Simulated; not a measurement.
# Simulated STM of Rh(100)-(2x1) missing row

What would an STM show on Rh(100)-(2x1) missing row at several biases?

Method: plane-wave DFT, r2SCAN, built-in PAW, in the first sound run; inputs show where later runs differ.

Report form: the programs' logs are mostly left out.

### Step 1. The starting structure

The cell holds 7 atoms: 7 Rh. Cell: a = 5.374 Å, b = 2.687 Å, c = 22.700 Å, α = 90.0°, β = 90.0°, γ = 90.0°. Vacuum lies along c.

### Step 2. Relaxation

The structure is relaxed first, because levels and dipoles at a surface follow the positions of the outer atoms.

Input file input.yaml:

```yaml
crystal:
  lattice:
    - [5.374011537, 0.0, 0.0]
    - [0.0, 2.6870057685, 0.0]
    - [0.0, 0.0, 22.7]
  atoms:
    - { symbol: Rh, position: [0.25, 0.5, 0.3744493392] }
    - { symbol: Rh, position: [0.75, 0.5, 0.3744493392] }
    - { symbol: Rh, position: [0.0, 0.0, 0.4581497797] }
    - { symbol: Rh, position: [0.5, 0.0, 0.4581497797] }
    - { symbol: Rh, position: [0.25, 0.5, 0.5418502203] }
    - { symbol: Rh, position: [0.75, 0.5, 0.5418502203] }
    - { symbol: Rh, position: [0.0, 0.0, 0.6255506608] }
kpoints:
  mp_grid: { grid: [5, 10, 1] }
hamiltonian:
  xc: r2scan
scf:
  occupations: { method: fermi_dirac, width: 0.1 }
  convergence: { dr2_threshold: 1.0e-08 }
efield:
  axis: 3
  dipole_correction: true
  ramp_position: 0.97
  ramp_width: 0.06
relax:
  f_tol: 0.015
  max_steps: 90
  constraints: [{ sites: [0, 1, 2, 3] }]
output:
  write_potential: true
  write_density: true
  volumetric_format: npy
```

Launch:

```bash
$ dft run input.yaml --threads 4 --pin off --max-ram 6144MiB --backend cpu --events-out ev --progress --plain --runs-dir out
```

It took 2.2 min on 4 threads of Arm Neoverse V1, shared host; peak memory 1.6 GiB; 8.8 min of CPU time.

The steps of the relaxation:

```
step  energy less that of the first step (eV)  largest force component (eV/Å)
   1                                   0.0000                          1.4912
   2                                  -0.1653                          0.3255
   3                                  -0.1759                          0.1080
   4                                  -0.1765                          0.0804
   5                                  -0.1776                          0.0028
```

Forces are held to the 4 operations that the run works with; a distortion that breaks them can't arise in this run.

The atoms that moved most (Å):

```
atom      dx     dy      dz  length
 Rh7   0.000  0.000  -0.232   0.232
 Rh6  -0.050  0.000  -0.008   0.050
 Rh5   0.050  0.000  -0.008   0.050
```

This step gave:

* energy at zero smearing: -44901.6812 eV
* work function, upper face: 4.558 eV
* work function, lower face: 5.078 eV
* dipole along the normal: 0.04144 e·Å
* step between the vacuum levels: -0.5193 eV

The relaxation took 5 steps and lowered the energy by 0.18 eV; the largest force on the free atoms ends at 0.0028 eV/Å.

The work function of the upper face is 4.56 eV.

### Step 3. Band densities for the images

This step: plane-wave DFT, r2SCAN, built-in PAW; Tersoff-Hamann images.

In the Tersoff-Hamann model the current follows the density of the states between the Fermi level and the bias, at the tip's place. That density is a faint tail, so the mesh is dense, empty bands are added and converged tightly, and narrow windows give the spectrum.

Input file input.yaml:

```yaml
crystal:
  lattice:
    - [5.374011537, 0.0, 0.0]
    - [0.0, 2.6870057685, 0.0]
    - [0.0, 0.0, 22.7]
  atoms:
    - { symbol: Rh, position: [0.25, 0.5, 0.3744493392] }
    - { symbol: Rh, position: [0.75, 0.5, 0.3744493392] }
    - { symbol: Rh, position: [0.0, 0.0, 0.4581497797] }
    - { symbol: Rh, position: [0.5, 0.0, 0.4581497797] }
    - { symbol: Rh, position: [0.2592590173, 0.5, 0.5415174246] }
    - { symbol: Rh, position: [0.7407409827, 0.5, 0.5415174246] }
    - { symbol: Rh, position: [0.0, 0.0, 0.6153433584] }
kpoints:
  mp_grid: { grid: [12, 22, 1] }
hamiltonian:
  xc: r2scan
scf:
  occupations: { method: fermi_dirac, width: 0.05 }
  convergence: { dr2_threshold: 1.0e-09 }
  n_extra_bands: 17
efield:
  axis: 3
  dipole_correction: true
  ramp_position: 0.97
  ramp_width: 0.06
output:
  band_densities:
    - { e_range: [-0.3, 0] }
    - { e_range: [-1.0, 0] }
    - { e_range: [-2.0, 0] }
    - { e_range: [0, 0.3] }
    - { e_range: [0, 1.0] }
    - { e_range: [0, 2.0] }
    - { e_range: [-2.0, -1.8] }
    - { e_range: [-1.8, -1.6] }
    - { e_range: [-1.6, -1.4] }
    - { e_range: [-1.4, -1.2] }
    - { e_range: [-1.2, -1.0] }
    - { e_range: [-1.0, -0.8] }
    - { e_range: [-0.8, -0.6] }
    - { e_range: [-0.6, -0.4] }
    - { e_range: [-0.4, -0.2] }
    - { e_range: [-0.2, 0.0] }
    - { e_range: [0.0, 0.2] }
    - { e_range: [0.2, 0.4] }
    - { e_range: [0.4, 0.6] }
    - { e_range: [0.6, 0.8] }
    - { e_range: [0.8, 1.0] }
    - { e_range: [1.0, 1.2] }
    - { e_range: [1.2, 1.4] }
    - { e_range: [1.4, 1.6] }
    - { e_range: [1.6, 1.8] }
    - { e_range: [1.8, 2.0] }
  band_residual_tolerance: 0.0001
  dos: { projected: true, e_range: [-5, 4] }
  write_potential: true
  write_density: true
  volumetric_format: npy
```

It took 3.6 min on 4 threads; peak memory 3.2 GiB.

Numbers from this step:

```
energy at zero smearing        : -44901.6556 eV
work function, upper face      : 4.578 eV
work function, lower face      : 5.091 eV
dipole along the normal        : 0.04087 e·Å
decay constant at -0.3 V       : 1.215 Å⁻¹
decay constant at -1 V         : 1.223 Å⁻¹
decay constant at -2 V         : 1.244 Å⁻¹
decay constant at +0.3 V       : 1.171 Å⁻¹
decay constant at +1 V         : 1.110 Å⁻¹
decay constant at +2 V         : 1.005 Å⁻¹
step between the vacuum levels : -0.5122 eV
```

Tip height over the top atom over a1 and a2. Constant current at the density 3.000e-05 e/Å^3, sample bias +0.3 V.

Ten even steps from '_' (3.07 Å) to '@' (3.71 Å):
```
@@@@@@%%##**++--::______::--++**##%%@@@@
@@@@@@%%##**++--::______::--++**##%%@@@@
@@@@@@%%##**++--::______::--++**##%%@@@@
@@@@@@%%##**++--..______..--++**##%%@@@@
@@@@@@%%##**++--..______..--++**##%%@@@@
@@@@@@%%##**++--..______..--++**##%%@@@@
@@@@@@%%##**==--..______..--==**##%%@@@@
@@@@@@%%##**==--..______..--==**##%%@@@@
@@@@@@%%##**==--..______..--==**##%%@@@@
@@@@@@%%##**==--..______..--==**##%%@@@@
@@@@@@%%##**==--..______..--==**##%%@@@@
@@@@@@%%##**==--..______..--==**##%%@@@@
@@@@@@%%##**==--..______..--==**##%%@@@@
@@@@@@%%##**++--..______..--++**##%%@@@@
@@@@@@%%##**++--..______..--++**##%%@@@@
@@@@@@%%##**++--..______..--++**##%%@@@@
@@@@@@%%##**++--::______::--++**##%%@@@@
@@@@@@%%##**++--::______::--++**##%%@@@@
@@@@@@%%##**++--::______::--++**##%%@@@@
@@@@@@%%##**++--::______::--++**##%%@@@@
```
Columns: a1 from 0 to 0.95; rows upwards: a2 from 0 to 0.95.

Tip height over the top atom over a1 and a2. Constant current at the density 3.151e-04 e/Å^3, sample bias +2 V.

Values in Å, 12 rows by 16 columns, each cell a mean:
```
3.72 3.70 3.65 3.58 3.47 3.35 3.23 3.12 3.08 3.13 3.25 3.37 3.51 3.60 3.66 3.70
3.72 3.70 3.65 3.58 3.47 3.35 3.22 3.12 3.08 3.13 3.24 3.37 3.50 3.60 3.66 3.70
3.71 3.69 3.65 3.58 3.47 3.35 3.22 3.11 3.07 3.13 3.24 3.37 3.50 3.59 3.66 3.70
3.71 3.69 3.65 3.58 3.46 3.34 3.21 3.11 3.07 3.12 3.23 3.36 3.50 3.59 3.66 3.70
3.71 3.69 3.64 3.57 3.46 3.34 3.21 3.10 3.06 3.12 3.23 3.36 3.49 3.59 3.65 3.69
3.71 3.69 3.64 3.57 3.46 3.34 3.21 3.10 3.06 3.12 3.23 3.36 3.49 3.59 3.65 3.69
3.71 3.69 3.64 3.57 3.46 3.34 3.21 3.10 3.06 3.12 3.23 3.36 3.49 3.59 3.65 3.69
3.71 3.69 3.64 3.57 3.46 3.34 3.21 3.11 3.07 3.12 3.23 3.36 3.50 3.59 3.65 3.70
3.71 3.69 3.65 3.58 3.46 3.34 3.22 3.11 3.07 3.13 3.24 3.36 3.50 3.59 3.66 3.70
3.71 3.70 3.65 3.58 3.47 3.35 3.22 3.11 3.07 3.13 3.24 3.37 3.50 3.59 3.66 3.70
3.72 3.70 3.65 3.58 3.47 3.35 3.22 3.12 3.08 3.13 3.25 3.37 3.51 3.60 3.66 3.70
3.72 3.70 3.65 3.58 3.47 3.35 3.23 3.12 3.08 3.14 3.25 3.37 3.51 3.60 3.66 3.70
```
Columns: a1 from 0 to 0.95; rows upwards: a2 from 0 to 0.95.

Tip height over the top atom over a1 and a2. Constant current at the density 4.373e-05 e/Å^3, sample bias -0.3 V.

Values in Å, 12 rows by 16 columns, each cell a mean:
```
3.77 3.75 3.69 3.59 3.44 3.25 3.03 2.82 2.72 2.85 3.07 3.29 3.49 3.61 3.70 3.75
3.77 3.74 3.69 3.59 3.43 3.25 3.03 2.82 2.72 2.85 3.07 3.28 3.48 3.61 3.70 3.75
3.76 3.74 3.68 3.59 3.43 3.25 3.03 2.82 2.72 2.85 3.07 3.28 3.48 3.61 3.69 3.75
3.76 3.74 3.68 3.59 3.43 3.24 3.03 2.81 2.72 2.85 3.06 3.28 3.48 3.60 3.69 3.74
3.76 3.73 3.68 3.58 3.42 3.24 3.02 2.81 2.71 2.84 3.06 3.28 3.47 3.60 3.69 3.74
3.76 3.73 3.67 3.58 3.42 3.24 3.02 2.81 2.71 2.84 3.06 3.27 3.47 3.60 3.69 3.74
3.76 3.73 3.68 3.58 3.42 3.24 3.02 2.81 2.71 2.84 3.06 3.27 3.47 3.60 3.69 3.74
3.76 3.73 3.68 3.58 3.43 3.24 3.03 2.81 2.72 2.85 3.06 3.28 3.48 3.60 3.69 3.74
3.76 3.74 3.68 3.59 3.43 3.25 3.03 2.81 2.72 2.85 3.07 3.28 3.48 3.60 3.69 3.75
3.77 3.74 3.68 3.59 3.43 3.25 3.03 2.82 2.72 2.85 3.07 3.28 3.48 3.61 3.70 3.75
3.77 3.74 3.69 3.59 3.44 3.25 3.03 2.82 2.72 2.85 3.07 3.29 3.49 3.61 3.70 3.75
3.77 3.75 3.69 3.60 3.44 3.25 3.04 2.82 2.72 2.86 3.07 3.29 3.49 3.61 3.70 3.75
```
Columns: a1 from 0 to 0.95; rows upwards: a2 from 0 to 0.95.

Tip height over the top atom over a1 and a2. Constant current at the density 1.051e-04 e/Å^3, sample bias -2 V.

Ten even steps from '_' (2.92 Å) to '@' (3.74 Å):
```
@@@@@@%%##**++--..______..--++**##%%@@@@
@@@@@@%%##**++--..______..--++**##%%@@@@
@@@@@@%%##**++--..______..--++**##%%@@@@
@@@@@@%%##**++--..______..--++**##%%@@@@
@@@@@@%%##**++--..______..--++**##%%@@@@
@@@@@@%%##**++--..______..--++**##%%@@@@
@@@@@@%%##**++--..______..--++**##%%@@@@
@@@@@@%%##**++--..______..--++**##%%@@@@
@@@@@@%%##**++--..______..--++**##%%@@@@
@@@@@@%%##**++--..______..--++**##%%@@@@
@@@@@@%%##**++--..______..--++**##%%@@@@
@@@@@@%%##**++--..______..--++**##%%@@@@
@@@@@@%%##**++--..______..--++**##%%@@@@
@@@@@@%%##**++--..______..--++**##%%@@@@
@@@@@@%%##**++--..______..--++**##%%@@@@
@@@@@@%%##**++--..______..--++**##%%@@@@
@@@@@@%%##**++--..______..--++**##%%@@@@
@@@@@@%%##**++--..______..--++**##%%@@@@
@@@@@@%%##**++--..______..--++**##%%@@@@
@@@@@@%%##**++--..______..--++**##%%@@@@
```
Columns: a1 from 0 to 0.95; rows upwards: a2 from 0 to 0.95.

Density over a1 and a2. Constant height 3.5 Å over the top atom, sample bias +0.3 V.

Ten even steps from '0' (1.32 × 1e-5 e/Å³) to '9' (5.06 × 1e-5 e/Å³):
```
99876421000001246789
99875421000001245789
99875421000001245789
99875421000001245789
99875421000001245789
99875421000001245789
98865421000001245688
98865421000001245688
98865321000001235688
98765321000001235678
98865321000001235688
98865421000001245688
98865421000001245688
99875421000001245789
99875421000001245789
99875421000001245789
99875421000001245789
99875421000001245789
99876421000001246789
99876421000001246789
```
Columns: a1 from 0 to 0.95; rows upwards: a2 from 0 to 0.95.

The local density of states 4 A over the top atom by energy, zero at the Fermi level; values in e/(Å³ eV):

```
energy (eV)  mean over the cell  over Rh (atom 7)
      -1.90              5.6e-6            8.9e-6
      -1.70              4.3e-6            6.9e-6
      -1.50              4.6e-6            9.1e-6
      -1.30              3.1e-6            5.6e-6
      -1.10              6.2e-6            1.2e-5
      -0.90              1.2e-5            1.9e-5
      -0.70              1.4e-5            2.2e-5
      -0.50              1.7e-5            2.6e-5
      -0.30              3.5e-5            6.2e-5
      -0.10              5.1e-5            9.4e-5
       0.10              3.4e-5            5.5e-5
       0.30              2.0e-5            2.9e-5
       0.50              3.3e-5            5.0e-5
       0.70              6.1e-5            9.5e-5
       0.90              5.0e-5            7.6e-5
       1.10              4.7e-5            6.9e-5
       1.30              6.3e-5            1.0e-4
       1.50              5.7e-5            8.5e-5
       1.70              9.5e-5            1.5e-4
       1.90              1.2e-4            1.5e-4
```

States from -0.3 to 0 eV. Table of planar mean of the window's density by height over the top atom:

```
height over the top atom (Å)  planar mean of the window's density (e/Å³)
                        1.50                                     0.00423
                        1.75                                     0.00251
                        2.00                                     0.00145
                        2.25                                      8.3e-4
                        2.50                                      4.7e-4
                        2.75                                      2.6e-4
                        3.00                                      1.5e-4
                        3.25                                      8.0e-5
                        3.50                                      4.4e-5
                        3.75                                      2.4e-5
                        4.00                                      1.3e-5
                        4.25                                      7.1e-6
                        4.50                                      3.8e-6
                        4.75                                      2.1e-6
                        5.00                                      1.1e-6
                        5.25                                      6.1e-7
                        5.50                                      3.3e-7
                        5.75                                      1.8e-7
                        6.00                                      9.9e-8
                        6.25                                      5.4e-8
                        6.50                                      2.9e-8
                        6.75                                      1.6e-8
                        7.00                                      8.8e-9
```

Projected DOS per atom over height of the atomic layer and energy from the Fermi level. Layers: Rh2 Rh2 Rh2 Rh from below.

Ten even steps from '_' (0.16 states/eV) to '@' (2.29 states/eV), each cell a mean:
```
________
________
________
________
________
________
..______
----====
++##**##
%%****%%
@@****@@
@@==++##
%%==++@@
%%++++@@
@@==++@@
%%**##@@
**++##++
====##==
****%%@@
++++++==
==**==::
==%%++::
```
Columns: height of the atomic layer (Å) from 8.5 to 14.0 (not evenly spaced); rows upwards: energy from the Fermi level (eV) from -4.97 to 3.92.

Band density in the ca plane at fractional y = 0.500, with atoms of Rh within 0.2 Å of it.

Ten steps, logarithmic in the rise over the least value, from '0' (0.00 Å⁻³) to '9' (0.41 Å⁻³), each cell a mean:
```
00000000000123333211221113432122332100000000
00000000000235667520111246763222222100000000
00000000001246899851001488975322211000000000
00000000001247899852001589997421110000000000
00000000001235788741111368876421000000000000
00000000000124555421111146644210000000000000
00000000000123322111211112232210000000000000
00000000000123443211211124433210000000000000
00000000001235676531111258765311000000000000
00000000001246899852001479987421100000000000
00000000001247999852001589986321111000000000
00000000001246778741011367864222221100000000
00000000000124555411111125642122322100000000
00000000000123322101221113321123332110000000
```
Columns run along c (16.0 Å, from fractional 0.13 to 0.84 of the cell), rows up along a (5.4 Å). Atoms in or near the plane, at fractional coordinates: Rh at (0.37, 0.25), Rh at (0.37, 0.75), Rh at (0.54, 0.26), Rh at (0.54, 0.74).

Band density in the ca plane at fractional y = 0.500, with atoms of Rh within 0.2 Å of it.

Ten steps, logarithmic in the rise over the least value, from '0' (0.0 Å⁻³) to '9' (1.3 Å⁻³), each cell a mean:
```
00000000000123443211211123331122322100000000
00000000001235667531111245653122221100000000
00000000001246899852001478875212111000000000
00000000001247999952002578986311100000000000
00000000001235778741012367775311000000000000
00000000000124555421111235543210000000000000
00000000000122332111221112222110000000000000
00000000000123443211111123332110000000000000
00000000000134676531111357654210000000000000
00000000001246889852002478886311000000000000
00000000001247999852002589886311110000000000
00000000001246778641001356764212211000000000
00000000000134555311111124542122221100000000
00000000000123332111221112321123322100000000
```
Columns run along c (16.0 Å, from fractional 0.13 to 0.84 of the cell), rows up along a (5.4 Å). Atoms in or near the plane, at fractional coordinates: Rh at (0.37, 0.25), Rh at (0.37, 0.75), Rh at (0.54, 0.26), Rh at (0.54, 0.74).

Band density in the ca plane at fractional y = 0.500, with atoms of Rh within 0.2 Å of it.

Ten steps, logarithmic in the rise over the least value, from '0' (0.0 Å⁻³) to '9' (2.2 Å⁻³), each cell a mean:
```
00000000000123444211221123332233321100000000
00000000000135677632111345653222221000000000
00000000001246899852112478875322111000000000
00000000001247999852012579986321100000000000
00000000000135788742112367775321000000000000
00000000000124565421222245554210000000000000
00000000000123333211222123333210000000000000
00000000000123444211222224443210000000000000
00000000000135677631122357665311000000000000
00000000001246899852112478886321100000000000
00000000001247999852002589886321110000000000
00000000000236788742112467764222211000000000
00000000000124565421221234542223321100000000
00000000000123333211221112221233321100000000
```
Columns run along c (16.0 Å, from fractional 0.13 to 0.84 of the cell), rows up along a (5.4 Å). Atoms in or near the plane, at fractional coordinates: Rh at (0.37, 0.25), Rh at (0.37, 0.75), Rh at (0.54, 0.26), Rh at (0.54, 0.74).

By hand: a state at energy E under a flat barrier decays with κ = 0.512 √(barrier in eV) Å⁻¹. For the window at +0.3 V the mean barrier is 4.58 − (+0.15) = 4.43 eV, so κ = 1.08 Å⁻¹ for states at the zone centre; the fit gives 1.17 Å⁻¹. It is larger, as for states with momentum along the surface, which decay faster.

Over the biases and setpoints the corrugation runs from 0.64 to 1.1 Å.

(Part 1 of 2 ends here.)

[Logs are printed without paths, hosts, clocks, repeated set-up lines and the standing remarks that a program may print on its own settings, such as how far it seeks lower states.]

[Hosts, paths, dates, database ids (printed as entryN), source tags and the programs' standing remarks are cut or masked in the printed files.]
